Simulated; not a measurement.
Consider AlGaP2 (zincblende [001] superlattice).

The cell holds 16 atoms: 4 Ga, 8 P and 4 Al. Its edges and angles: a = 3.830 Å, b = 3.830 Å, c = 21.626 Å, α = 90.0°, β = 90.0°, γ = 90.0°. It derives from GaP. Regions: GaP, 8 atoms (4 Ga and 4 P); AlP, 8 atoms (4 Al and 4 P). The structure's axis is c.

```xyz
16
Lattice="3.8302 0.0000 0.0000 0.0000 3.8302 0.0000 0.0000 0.0000 21.6256" Properties=species:S:1:pos:R:3 pbc="T T T"
Ga    0.0000    0.0000    0.7067
P     1.9151    0.0000    2.0485
Ga    1.9151    1.9151    3.3891
P     0.0000    1.9151    4.7302
Ga    0.0000    0.0000    6.0712
P     1.9151    0.0000    7.4118
Ga    1.9151    1.9151    8.7536
P     0.0000    1.9151   10.1002
Al    0.0000    0.0000   11.4571
P     1.9151    0.0000   12.8184
Al    1.9151    1.9151   14.1806
P     0.0000    1.9151   15.5430
Al    0.0000    0.0000   16.9053
P     1.9151    0.0000   18.2676
Al    1.9151    1.9151   19.6288
P     0.0000    1.9151   20.9857
```

The structure was relaxed with LDA. The runs that relaxed it are not among those shown. PAW set soft_2, made with PBE.

Gaps computed with an electronic-structure code without a self-energy: LDA 1.26 eV and LDA+SOC 1.23 eV.

Estimate the G0W0@LDA gap with 4×4×2 mesh, 946 empty bands, screening to 120 eV, default PAW files.

About 1.94 eV: on its mesh the run moves the gap from 1.24 eV by +0.70 eV. A band edge moves to another state on the way. Bands and cutoff are finite, so the gap is not at the basis limit. The miss can reach some tenths of an eV and take either sign; the mesh is an error of its own. The 4×4×2 mesh is coarse for this cell (its supercell is 15 Å along the shortest edge). The RPA ε∞ on it, from the LDA start, is 9.10 and 11.57; such meshes misread the long-range screening, most where the gap is narrow. The many-body steps are scalar-relativistic: spin-orbit coupling is not in them.

What the underlying runs cost (AlGaP2, 16 atoms, cutoff 420 eV), all on 1 × NVIDIA H100 80GB HBM3 (shared by up to 6 runs) with 3 threads of AMD EPYC 7R13 (Zen 3), shared host:

| run | level | k-mesh | empty bands | screening cutoff | frequencies | wall time |
| --- | --- | --- | --- | --- | --- | --- |
| SCF and bands | LDA | 6×6×2 | – | – | – | 15 s |
| G0W0 | LDA | 4×4×2 | 946 | 120 eV | contour deformation | 2.4 min |
| SCF and bands | LDA, spin-orbit | 6×6×2 | – | – | – | 14 s |

[Paths, hosts, dates, memory and timing lines, banners, echoed tables and standing remarks are left out of the program output.]

[Logs are printed without paths, hosts, clocks, repeated set-up lines and the standing remarks that a program may print on its own settings, such as how far it seeks lower states.]

[Runs of the session that timed out or met a known fault of the program may be left out.]

[Cells called generated may have been cut or substituted from an entry of the Crystallography Open Database or the Materials Project.]

[Hosts, paths, dates, database ids (printed as entryN), source tags and the programs' standing remarks are cut or masked in the printed files.]
